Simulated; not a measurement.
## Meshes and cutoff for the phonons of Cu (Fm-3m, 1 atom in the cell)

Wanted: convergence of the phonons of Cu (Fm-3m, 1 atom in the cell) against cost.

Method: DFT PBEsol, scalar-relativistic, plane waves, PAW.

## (1) The starting structure

Symmetry: Fm-3m, No. 225, cubic system. The conventional cell has a = 3.563 Å, b = 3.563 Å, c = 3.563 Å, α = 90.00°, β = 90.00°, γ = 90.00°. Nearest to Cu lie 12 Cu at 2.52 Å.

## (2) Relaxing to small forces for the phonons

Phonons need a cell at rest on their own settings, so the relaxation is repeated with tight tolerances on forces and stress, using the mesh and the filling of the phonon run that follows.

The input, input.yaml:

```yaml
crystal:
  lattice:
    - [0.0, 1.7816860089, 1.7816860089]
    - [1.7816860089, 0.0, 1.7816860089]
    - [1.7816860089, 1.7816860089, 0.0]
  atoms:
    - { symbol: Cu, position: [0.0, 0.0, 0.0] }
kpoints:
  mp_grid: { grid: [24, 24, 24] }
hamiltonian:
  xc: pbesol
scf:
  occupations: { method: methfessel_paxton, width: 0.2 }
output:
  forces: true
  stress: true
  eigenvalues: true
relax:
  adjacent_minimum: "off"
  f_tol: 0.001
  max_steps: 60
  cell: { stress_tol: 0.01 }
```

On the command line:

```console
$ dft run input.yaml --threads 4 --pin off --max-ram 7168MiB --backend cpu --events-out ev --progress --plain --runs-dir out
```

Numbers of over 12 decimals in the logs are rounded to 6 here.

Log:

```text
Engine: dft, aarch64-unknown-linux-gnu
Pseudopotentials: kind: paw
Pseudopotential: Cu, paw, valence charge 19, recommended cutoff 420 eV (normal), Cu.paw
Functional definition: PBEsol
  exchange = pbesol_x
  correlation = pbesol_c
Crystal: 1 atoms, lattice volume = 11.312 Å³
[...]
--- Relaxed structure (3 steps of the walk, 3 accepted, 1 SCFs on fresh bases) ---
  F+E_penalty+E_count = -6588.77371312 eV   max|allowed force component| = 0.000e0 eV/Å   (the final SCF, on the basis selected at the relaxed cell)
  cell:  # Å, volume = 11.3163 Å³
    - [0, 1.781933, 1.781933]
    - [1.781933, 0, 1.781933]
    - [1.781933, 1.781933, 0]
  atoms:
    - { symbol: Cu, position: [0.0, 0.0, 0.0] }
[key lines of the parts left out:]
SCF converged after 6 iterations
Free energy (F): -6588.773713 eV
Fermi energy:    17.533087 eV
P = ⅓ Tr σ = -0.0012 GPa (-0.012 kbar)
```

Wall time 4.6 s (4 threads of Arm Neoverse V1, shared host); peak memory 0.38 GiB.

Little changed from the start: no atom moved by 0.005 Å and no cell edge by 0.1 %.

Numbers from this step:

```yaml
pressure: -0.001172 GPa
volume_per_atom: 11.32 Å³
gap_on_the_k_mesh: 0 eV
```

The forces vanish by symmetry and the pressure is -0.001 GPa, within the tolerances set. The cell now holds 11.32 Å³/atom.

## (3) Another q mesh, q mesh 2×2×2

The q mesh is changed to 2×2×2, to see how far the force constants must reach.

input.yaml, the sections that differ from step 2:

```yaml
crystal:
  lattice:
    - [0.0, 1.78193279, 1.78193279]
    - [1.78193279, 0.0, 1.78193279]
    - [1.78193279, 1.78193279, 0.0]
  atoms:
    - { symbol: Cu, position: [0.0, 0.0, 0.0] }
output:
  eigenvalues: true
phonons:
  method: dfpt
  qmesh: [2, 2, 2]
  temperatures: { t_max: 1000, t_step: 50 }
  qpath:
    path:
      - [[0.0, 0.0, 0.0], [0.5, 0.0, 0.5], [0.625, 0.25, 0.625]]
      - [[0.375, 0.375, 0.75], [0.0, 0.0, 0.0], [0.5, 0.5, 0.5], [0.5, 0.25, 0.75], [0.5, 0.0, 0.5]]
    npoints: 10
# kpoints, hamiltonian, scf: as in step 2
# relax: removed
```

Log:

```text
[...]
Crystal: 1 atoms, lattice volume = 11.316 Å³
Basis set: ecut = 420 eV, 229 PW (Γ), exchange–correlation on 36×36×36 points (8 copies of the dense FFT grid, shifted against one another)
Bands: 14, of which v1, the nominal top of the filled ones, is band 10 counted from 1 (9 counted from 0)
Symmetry: 48 space group operations
k-points: 413 of 13824
[...]
SCF iter   1: F=—  HF=-6588.779371 eV  |F-HF|=—  |Δ(HF+E_count)|=         —  Δρ=2.02e-2  dr2=2.38e-2  ethr=1.77e-3  ⟨swp⟩=4.8  Hψ=28055  notcnv=0
[...]
SCF iter   6: F=-6588.773713 eV  HF=-6588.773713 eV  |F-HF|=1.82e-12  |Δ(HF+E_count)|=  2.20e-10  S|Δr|=    0.00e0  Δρ=1.18e-7  dr2=4.84e-13  ethr=1.00e-12  ⟨swp⟩=6.7  Hψ=25930  notcnv=0
SCF 1 converged in 6 iterations: F = -6588.773713 eV  dr2 = 4.84e-13
[...]
NSCF: frozen V_eff on 413 k-points
[...]
DFPT response loops at q = (0, 0, 0) (fractional): preconditioner auto → Kerker (q_TF=auto, 2.974 Å⁻¹) (partly filled bands, converged f_vac=0.000); β = 1.00, the filter's whole step (`scf.mixing.beta` (0.50) is not read by the response loops under this deck's `scf.mixing.preconditioner`; to damp them name `kerker` or `kerker_dos`, under which they read `scf.mixing.beta`, and type it under 1.00, their step now; both keys bind the ground state too); Broyden in place of MSR1
[...]
SCF converged after 6 iterations
[...]
Free energy (F): -6588.773713 eV
[...]
Internal energy: -6588.774070 eV  (E = F + TS)
E sigma→0 (E₀):  -6588.773802 eV
Entropy (-TS):   0.000357 eV (0.357 meV/atom)
Fermi energy:    17.533088 eV
[...]
--- Band table (eV; the first three rows and the last of 413) ---
  k-point 0: bands = [... 6 lower, 14.3867, 14.3867, 15.2883, 15.2883, 40.4530, 43.2701, 43.2701, 43.2701]
  k-point 1: bands = [... 6 lower, 14.4000, 14.4000, 15.2829, 15.2829, 40.1524, 42.2435, 43.0453, 43.0453]
  k-point 2: bands = [... 6 lower, 14.4368, 14.4368, 15.2692, 15.2692, 38.7889, 41.4067, 42.5686, 42.5686]
  k-point 412: bands = [... 6 lower, 13.8220, 15.2379, 16.0565, 23.8381, 23.8381, 26.0223, 26.6322, 46.2835]
--- Phonons (Γ-DFPT): 1 representative perturbation + reference (Σ response iterations 3) ---
  ASR residual: 1.717e-5 → 0.000e0 eV/Å²; symmetrization residual: 7.579e-12 eV/Å²
  ASR residual per site (eV/Å²): 1.72e-5
  Γ frequencies (cm⁻¹): 0.00 0.00 0.00
--- Phonons (arbitrary-q DFPT): 3 irreducible q on the 2×2×2 mesh ---
  q = [0.0000, 0.0000, 0.0000] (star 1, of the zone-centre solve; hermiticity 2.24e-8, symmetrization 4.42e-7): -0.00 -0.00 -0.00
  q = [0.0000, 0.0000, -0.5000] (star 4, 1 solved perturbation on 3614 of 13824 k-point pairs; hermiticity 1.78e-13, symmetrization 3.97e-13): 120.96 120.96 262.43
  q = [0.0000, -0.5000, -0.5000] (star 3, 2 solved perturbations in 3026 linear systems a pass and spin channel, the states on 1963 of 13824 k-point pairs; hermiticity 2.73e-13, symmetrization 2.23e-13): 181.16 181.16 258.27
  sum rule: each row above includes the acoustic sum rule's correction from the zone centre's row sums; it moved no ω² by more than (0.27 cm⁻¹)²
  mesh force constants: q→R imaginary residual 0.00e0; ASR residual 1.717e-5 → 0.000e0 eV/Å²; symmetrization residual 3.553e-15 eV/Å²
  interpolated dispersion: 62 rows × 3 modes
  density of states and harmonic sums: on the 30×30×30 q-mesh, interpolated from the force constants of a 2×2×2 supercell (no non-analytic term)
  largest difference from the sums on the solved wave vectors: F 5.95e-2 eV, S 9.18e-5 and C_V 3.23e-5 eV/K
  zero-point energy: 0.032384 eV/cell   skipped modes (ω ≤ 0): 3   left out of the sums: 3.70e-5 of the cell's modes: C_V's classical limit lies that fraction below 3 k_B per atom; for a crystal, a wire or a layer, F and S can be off by more, and a phonons.interpolated_qmesh denser along its periods is the remedy for the sampling
```

Run time: 37 s. Hardware: 4 threads; peak memory 1.8 GiB.

Reading the cycles: dr2 is the Hartree energy of the density residual (eV), the measure of convergence; HF is the Harris–Foulkes estimate of the energy, which meets the free energy F at convergence.

This step gave:

| Quantity | Value |
| --- | --- |
| sum-rule residual before enforcement | 1.72e-5 eV/Å² |
| lowest frequency on the path | 0 cm⁻¹ |
| highest frequency on the path or at a solved wavevector | 262.4 cm⁻¹ |
| mean frequency | 174.1 cm⁻¹ |
| lowest mode on the q mesh (acoustic modes at Γ apart) | 121.0 cm⁻¹ |

Frequencies (cm⁻¹) solved at each irreducible wavevector; negative means imaginary. Frequencies by wavevector, by row:

| q in reciprocal lattice units | star | mode 1 | mode 2 | mode 3 |
| --- | --- | --- | --- | --- |
| 0 0 0 | 1 | 0 | 0 | 0 |
| 0 0 -0.5 | 4 | 121 | 121 | 262.4 |
| 0 -0.5 -0.5 | 3 | 181.2 | 181.2 | 258.3 |

Interpolated from a 2×2×2 q mesh, rough between the solved points. The phonon branches at the labelled points (cm⁻¹):

```
    point  branch 1  branch 2  branch 3
        Γ         0         0         0
  halfway       128       128       182
        X       181       181       258
  halfway       177       191       253
        U       165       213       238
jump to K       165       213       238
  halfway        93       142       199
        Γ         0         0         0
  halfway        86        86       186
        L       121       121       262
  halfway       146       179       248
        W       181       223       223
  halfway       181       194       248
        X       181       181       258
```

The phonon branches as a text plot (rows in cm⁻¹):

```
    257 |           ****                        ******        ***
    246 |         **    **                     *      **     *
    235 |        *        *                   *         *   *
    224 |                  ****                          ***
    213 |       *        ** *  *             *             *
    202 |               *       *                       *   **
    191 |              *     **                        *      *
    180 |      *    ****                    *         *  ********
    169 |         **    ***    * *
    159 |        *         *               *         * **
    148 |    ** *                                   * *
    137 |                   *   * **               * *
    126 |      *             **                  ****
    115 |   *                  * *        *    **
    104 |    **                               *
     93 |                       * ***        *
     82 |  **                            *  *
     71 |                        *         *
     60 |  *                      ***     *
     49 |                            *
     38 | *                         *   **
     27 | *                          *
     16 |                            *  *
      5 |*                            **
         Γ           X  U|K            Γ         L        W     X
```

On this path the spectrum ends at 262 cm⁻¹ (at L). No branch goes imaginary on this path.

## (4) Another q mesh, q mesh 3×3×3

The q mesh is changed to 3×3×3, to see how far the force constants must reach.

Edit input.yaml of step 3 so:

```diff
@@ -17,3 +17,3 @@
   method: dfpt
-  qmesh: [2, 2, 2]
+  qmesh: [3, 3, 3]
   temperatures: { t_max: 1000, t_step: 50 }
```

Log:

```text
[...]
Crystal: 1 atoms, lattice volume = 11.316 Å³
Basis set: ecut = 420 eV, 229 PW (Γ), exchange–correlation on 36×36×36 points (8 copies of the dense FFT grid, shifted against one another)
Bands: 14, of which v1, the nominal top of the filled ones, is band 10 counted from 1 (9 counted from 0)
Symmetry: 48 space group operations
k-points: 413 of 13824
[...]
k-point 412: bands = [... 6 lower, 13.8220, 15.2379, 16.0565, 23.8381, 23.8381, 26.0223, 26.6322, 46.2835]
[...]
ASR residual: 1.717e-5 → 0.000e0 eV/Å²; symmetrization residual: 7.579e-12 eV/Å²
  ASR residual per site (eV/Å²): 1.72e-5
  Γ frequencies (cm⁻¹): 0.00 0.00 0.00
--- Phonons (arbitrary-q DFPT): 4 irreducible q on the 3×3×3 mesh ---
[...]
interpolated dispersion: 62 rows × 3 modes
[...]
[key lines of the parts left out:]
SCF converged after 6 iterations
Free energy (F): -6588.773713 eV
Fermi energy:    17.533088 eV
```

Wall time 1.9 min (4 threads); peak memory 3.2 GiB; 7.2 min of CPU time.

Numbers from this step:

```
highest frequency on the path or at a solved wavevector : 265.3 cm⁻¹
mean frequency                                          : 174.2 cm⁻¹
Debye temperature (second moment)                       : 337 K
logarithmic mean frequency                              : 165.9 cm⁻¹
lowest mode on the q mesh (acoustic modes at Γ apart)   : 104.9 cm⁻¹
zero-point energy per atom                              : 32.4 meV
heat capacity at 300 K                                  : 23.44 J/(mol atoms K)
vibrational entropy at 300 K                            : 31.41 J/(mol atoms K)
```

Frequencies (cm⁻¹) solved at each irreducible wavevector; negative means imaginary. Frequencies by wavevector, by row:

```
q in reciprocal lattice units  star  mode 1  mode 2  mode 3
                        0 0 0     1       0       0       0
                   0 0 0.3333     8   104.9   104.9   232.3
              0 0.3333 0.3333     6   157.7   157.7   230.5
             0 0.3333 -0.3333    12   150.7   219.8   221.1
```

## (5) Another k mesh, k-mesh 8×8×8

The k mesh is changed to 8×8×8 on a small fixed q mesh, to find the coarsest that serves.

Edit input.yaml of step 4 so:

```diff
@@ -8,3 +8,3 @@
 kpoints:
-  mp_grid: { grid: [24, 24, 24] }
+  mp_grid: { grid: [8, 8, 8] }
 hamiltonian:
@@ -17,3 +17,3 @@
   method: dfpt
-  qmesh: [3, 3, 3]
+  qmesh: [2, 2, 2]
   temperatures: { t_max: 1000, t_step: 50 }
```

Log:

```text
[...]
Crystal: 1 atoms, lattice volume = 11.316 Å³
Basis set: ecut = 420 eV, 229 PW (Γ), exchange–correlation on 36×36×36 points (8 copies of the dense FFT grid, shifted against one another)
Bands: 14, of which v1, the nominal top of the filled ones, is band 10 counted from 1 (9 counted from 0)
Symmetry: 48 space group operations
k-points: 29 of 512
[...]
SCF iter   1: F=—  HF=-6588.742749 eV  |F-HF|=—  |Δ(HF+E_count)|=         —  Δρ=1.96e-2  dr2=2.22e-2  ethr=1.77e-3  ⟨swp⟩=4.8  Hψ=1949  notcnv=0
[...]
SCF iter   6: F=-6588.737552 eV  HF=-6588.737552 eV  |F-HF|=9.09e-13  |Δ(HF+E_count)|=  2.72e-10  S|Δr|=    0.00e0  Δρ=1.14e-7  dr2=5.16e-13  ethr=1.00e-12  ⟨swp⟩=6.4  Hψ=1810  notcnv=0
SCF 1 converged in 6 iterations: F = -6588.737552 eV  dr2 = 5.16e-13
[...]
SCF converged after 6 iterations
[...]
Free energy (F): -6588.737552 eV
[...]
Internal energy: -6588.736272 eV  (E = F + TS)
E sigma→0 (E₀):  -6588.737232 eV
Entropy (-TS):   -0.001280 eV (-1.280 meV/atom)
Fermi energy:    17.491763 eV
[...]
--- Band table (eV; the first three rows and the last of 29) ---
  k-point 0: bands = [... 6 lower, 14.3943, 14.3943, 15.2966, 15.2966, 40.4524, 43.2710, 43.2710, 43.2710]
  k-point 1: bands = [... 6 lower, 14.4957, 14.4957, 15.2644, 15.2644, 36.7213, 41.1383, 42.0557, 42.0557]
  k-point 2: bands = [... 6 lower, 14.5648, 14.5648, 15.3836, 15.3836, 30.2725, 40.3580, 40.8293, 40.8293]
  k-point 28: bands = [... 6 lower, 13.8284, 15.2459, 16.0651, 23.8403, 23.8403, 26.0254, 26.6337, 46.2845]
[...]
ASR residual: 1.591e-5 → 0.000e0 eV/Å²; symmetrization residual: 2.425e-12 eV/Å²
  ASR residual per site (eV/Å²): 1.59e-5
  Γ frequencies (cm⁻¹): 0.00 0.00 0.00
--- Phonons (arbitrary-q DFPT): 3 irreducible q on the 2×2×2 mesh ---
[...]
interpolated dispersion: 62 rows × 3 modes
[...]
```

It took 2.6 s on 4 threads; peak memory 0.39 GiB; 8.2 s of CPU time.

The run finished; it serves as a test, and its numbers are not taken as the result.

## (6) Another k mesh, k-mesh 12×12×12

The k mesh is changed to 12×12×12 on a small fixed q mesh, to find the coarsest that serves.

Edit input.yaml of step 5 so:

```diff
@@ -8,3 +8,3 @@
 kpoints:
-  mp_grid: { grid: [8, 8, 8] }
+  mp_grid: { grid: [12, 12, 12] }
 hamiltonian:
```

Log:

```text
[...]
Crystal: 1 atoms, lattice volume = 11.316 Å³
Basis set: ecut = 420 eV, 229 PW (Γ), exchange–correlation on 36×36×36 points (8 copies of the dense FFT grid, shifted against one another)
Bands: 14, of which v1, the nominal top of the filled ones, is band 10 counted from 1 (9 counted from 0)
Symmetry: 48 space group operations
k-points: 72 of 1728
[...]
SCF iter   1: F=—  HF=-6588.775395 eV  |F-HF|=—  |Δ(HF+E_count)|=         —  Δρ=2.10e-2  dr2=2.57e-2  ethr=1.77e-3  ⟨swp⟩=4.8  Hψ=4871  notcnv=0
[...]
SCF iter   6: F=-6588.769264 eV  HF=-6588.769264 eV  |F-HF|=0.00e0  |Δ(HF+E_count)|=  5.15e-10  S|Δr|=    0.00e0  Δρ=1.32e-7  dr2=5.31e-13  ethr=1.00e-12  ⟨swp⟩=6.9  Hψ=4602  notcnv=0
SCF 1 converged in 6 iterations: F = -6588.769264 eV  dr2 = 5.31e-13
[...]
SCF converged after 6 iterations
[...]
Free energy (F): -6588.769264 eV
[...]
Internal energy: -6588.770148 eV  (E = F + TS)
E sigma→0 (E₀):  -6588.769485 eV
Entropy (-TS):   0.000885 eV (0.885 meV/atom)
Fermi energy:    17.438455 eV
[...]
--- Band table (eV; the first three rows and the last of 72) ---
  k-point 0: bands = [... 6 lower, 14.3791, 14.3791, 15.2807, 15.2807, 40.4524, 43.2697, 43.2697, 43.2697]
  k-point 1: bands = [... 6 lower, 14.4292, 14.4292, 15.2617, 15.2617, 38.7877, 41.4064, 42.5677, 42.5677]
  k-point 2: bands = [... 6 lower, 14.5295, 14.5295, 15.2515, 15.2515, 34.5312, 40.9347, 41.5766, 41.5766]
  k-point 71: bands = [... 6 lower, 13.8154, 15.2305, 16.0480, 23.8357, 23.8357, 26.0201, 26.6304, 46.2823]
[...]
ASR residual: 2.065e-5 → 0.000e0 eV/Å²; symmetrization residual: 1.819e-12 eV/Å²
  ASR residual per site (eV/Å²): 2.06e-5
  Γ frequencies (cm⁻¹): 0.00 0.00 0.00
--- Phonons (arbitrary-q DFPT): 3 irreducible q on the 2×2×2 mesh ---
[...]
interpolated dispersion: 62 rows × 3 modes
[...]
```

Wall time 5.9 s (4 threads); peak memory 0.49 GiB.

The run finished; it serves as a test, and its numbers are not taken as the result.

## (7) Another k mesh, k-mesh 18×18×18

The k mesh is changed to 18×18×18 on a small fixed q mesh, to find the coarsest that serves.

Edit input.yaml of step 6 so:

```diff
@@ -8,3 +8,3 @@
 kpoints:
-  mp_grid: { grid: [12, 12, 12] }
+  mp_grid: { grid: [18, 18, 18] }
 hamiltonian:
```

Log:

```text
[...]
Crystal: 1 atoms, lattice volume = 11.316 Å³
Basis set: ecut = 420 eV, 229 PW (Γ), exchange–correlation on 36×36×36 points (8 copies of the dense FFT grid, shifted against one another)
Bands: 14, of which v1, the nominal top of the filled ones, is band 10 counted from 1 (9 counted from 0)
Symmetry: 48 space group operations
k-points: 195 of 5832
[...]
k-point 194: bands = [... 6 lower, 14.0522, 15.2673, 16.0580, 23.0513, 24.6597, 25.8777, 26.8431, 44.6598]
[...]
ASR residual: 9.305e-6 → 0.000e0 eV/Å²; symmetrization residual: 1.182e-11 eV/Å²
  ASR residual per site (eV/Å²): 9.31e-6
  Γ frequencies (cm⁻¹): 0.00 0.00 0.00
--- Phonons (arbitrary-q DFPT): 3 irreducible q on the 2×2×2 mesh ---
[...]
interpolated dispersion: 62 rows × 3 modes
[...]
[key lines of the parts left out:]
SCF converged after 6 iterations
Free energy (F): -6588.772676 eV
Fermi energy:    17.489798 eV
```

Wall time 17 s (4 threads); peak memory 0.92 GiB.

## (8) Another k mesh, k-mesh 24×24×24

The k mesh is changed to 24×24×24 on a small fixed q mesh, to find the coarsest that serves.

Edit input.yaml of step 7 so:

```diff
@@ -8,3 +8,3 @@
 kpoints:
-  mp_grid: { grid: [18, 18, 18] }
+  mp_grid: { grid: [24, 24, 24] }
 hamiltonian:
```

Log:

```text
[...]
Crystal: 1 atoms, lattice volume = 11.316 Å³
Basis set: ecut = 420 eV, 229 PW (Γ), exchange–correlation on 36×36×36 points (8 copies of the dense FFT grid, shifted against one another)
Bands: 14, of which v1, the nominal top of the filled ones, is band 10 counted from 1 (9 counted from 0)
Symmetry: 48 space group operations
k-points: 413 of 13824
[...]
k-point 412: bands = [... 6 lower, 13.8220, 15.2379, 16.0565, 23.8381, 23.8381, 26.0223, 26.6322, 46.2835]
[...]
ASR residual: 1.717e-5 → 0.000e0 eV/Å²; symmetrization residual: 7.579e-12 eV/Å²
  ASR residual per site (eV/Å²): 1.72e-5
  Γ frequencies (cm⁻¹): 0.00 0.00 0.00
--- Phonons (arbitrary-q DFPT): 3 irreducible q on the 2×2×2 mesh ---
[...]
interpolated dispersion: 62 rows × 3 modes
[...]
[key lines of the parts left out:]
SCF converged after 6 iterations
Free energy (F): -6588.773713 eV
Fermi energy:    17.533088 eV
```

Run time: 39 s. Hardware: 4 threads; peak memory 1.7 GiB.

Frequencies (cm⁻¹) solved at each irreducible wavevector; negative means imaginary. Frequencies by wavevector, by row:

```
q in reciprocal lattice units  star  mode 1  mode 2  mode 3
                        0 0 0     1       0       0       0
                     0 0 -0.5     4     121     121   262.4
                  0 -0.5 -0.5     3   181.2   181.2   258.3
```

[end of part 1 of 2]

[Logs are printed without paths, hosts, clocks, repeated set-up lines and the standing remarks that a program may print on its own settings, such as how far it seeks lower states.]

[Hosts, paths, dates, database ids (printed as entryN), source tags and the programs' standing remarks are cut or masked in the printed files.]
